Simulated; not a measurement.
Entries from a set of simulations; values are calculated unless marked as measured.

```xyz
6
Lattice="3.745 0.000 0.000 -1.872 3.243 0.000 0.000 0.000 27.222" Properties=species:S:1:pos:R:3 subject="1T-ZnBr2 bilayer (AA) in a perpendicular field" method="plane-wave DFT, PBE-D3(BJ), built-in PAW (and 1 further level or step)" program="unnamed code" settings_of_one_run="cutoff 420 eV, 18×18×1 k-mesh, smearing width 0.02585 eV, 2 layers, stack 1T-ZnBr2 bilayer (AA), PAW set soft 2" cost="6 runs, 5.2 min in all on 4 threads of AMD EPYC (Zen 3), shared host (the runs of this entry)" notes="The program’s warnings: xc potential rough in thin density. Semilocal functionals give gaps that are too small, and excitons are not included. Spin-orbit coupling is left out." gap_without_field="3.39 eV" ionisation_energy_upper_face="6.97 eV" electron_affinity_upper_face="3.57 eV" equivalent_conductor_thickness_atoms_held="9.19 Å"
Br    1.872    1.081    9.000
Zn    0.000    0.000   10.492
Br    0.000    2.162   11.979
Br    1.872    1.081   15.243
Zn    0.000    0.000   16.730
Br    0.000    2.162   18.222
```

```xyz
9
Lattice="3.568 0.000 0.000 -1.784 3.090 0.000 0.000 0.000 29.912" Properties=species:S:1:pos:R:3 subject="3-layer 1T-PtS2 (AA) in a perpendicular field" method="plane-wave DFT, PBE-D3(BJ), built-in PAW (and 1 further level or step)" program="unnamed code" settings_of_one_run="cutoff 420 eV, 18×18×1 k-mesh, smearing width 0.02585 eV, 3 layers, stack 3-layer 1T-PtS2 (AA), PAW set soft 2" cost="6 runs, 7.5 min in all on 4 threads of AMD EPYC (Zen 3), shared host (the runs of this entry)" notes="The program’s warnings: xc potential rough in thin density. Semilocal functionals give gaps that are too small, and excitons are not included. Spin-orbit coupling is left out, which matters for the bands of elements this heavy." gap_without_field="0.570 eV" ionisation_energy_upper_face="5.41 eV" electron_affinity_upper_face="4.84 eV" equivalent_conductor_thickness_atoms_held="13.3 Å"
S     1.784    1.030    9.000
Pt    0.000    0.000   10.237
S     0.000    2.060   11.443
S     1.784    1.030   13.741
Pt    0.000    0.000   14.956
S     0.000    2.060   16.171
S     1.784    1.030   18.469
Pt    0.000    0.000   19.674
S     0.000    2.060   20.912
```

[Logs are printed without paths, hosts, clocks, repeated set-up lines and the standing remarks that a program may print on its own settings, such as how far it seeks lower states.]

[Hosts, paths, dates, database ids (printed as entryN), source tags and the programs' standing remarks are cut or masked in the printed files.]

[Maps of the electrostatic potential energy from the program leave out the sawtooth potential of an applied field or a dipole correction, so their vacuum need not be flat; planar profiles and work functions include it.]
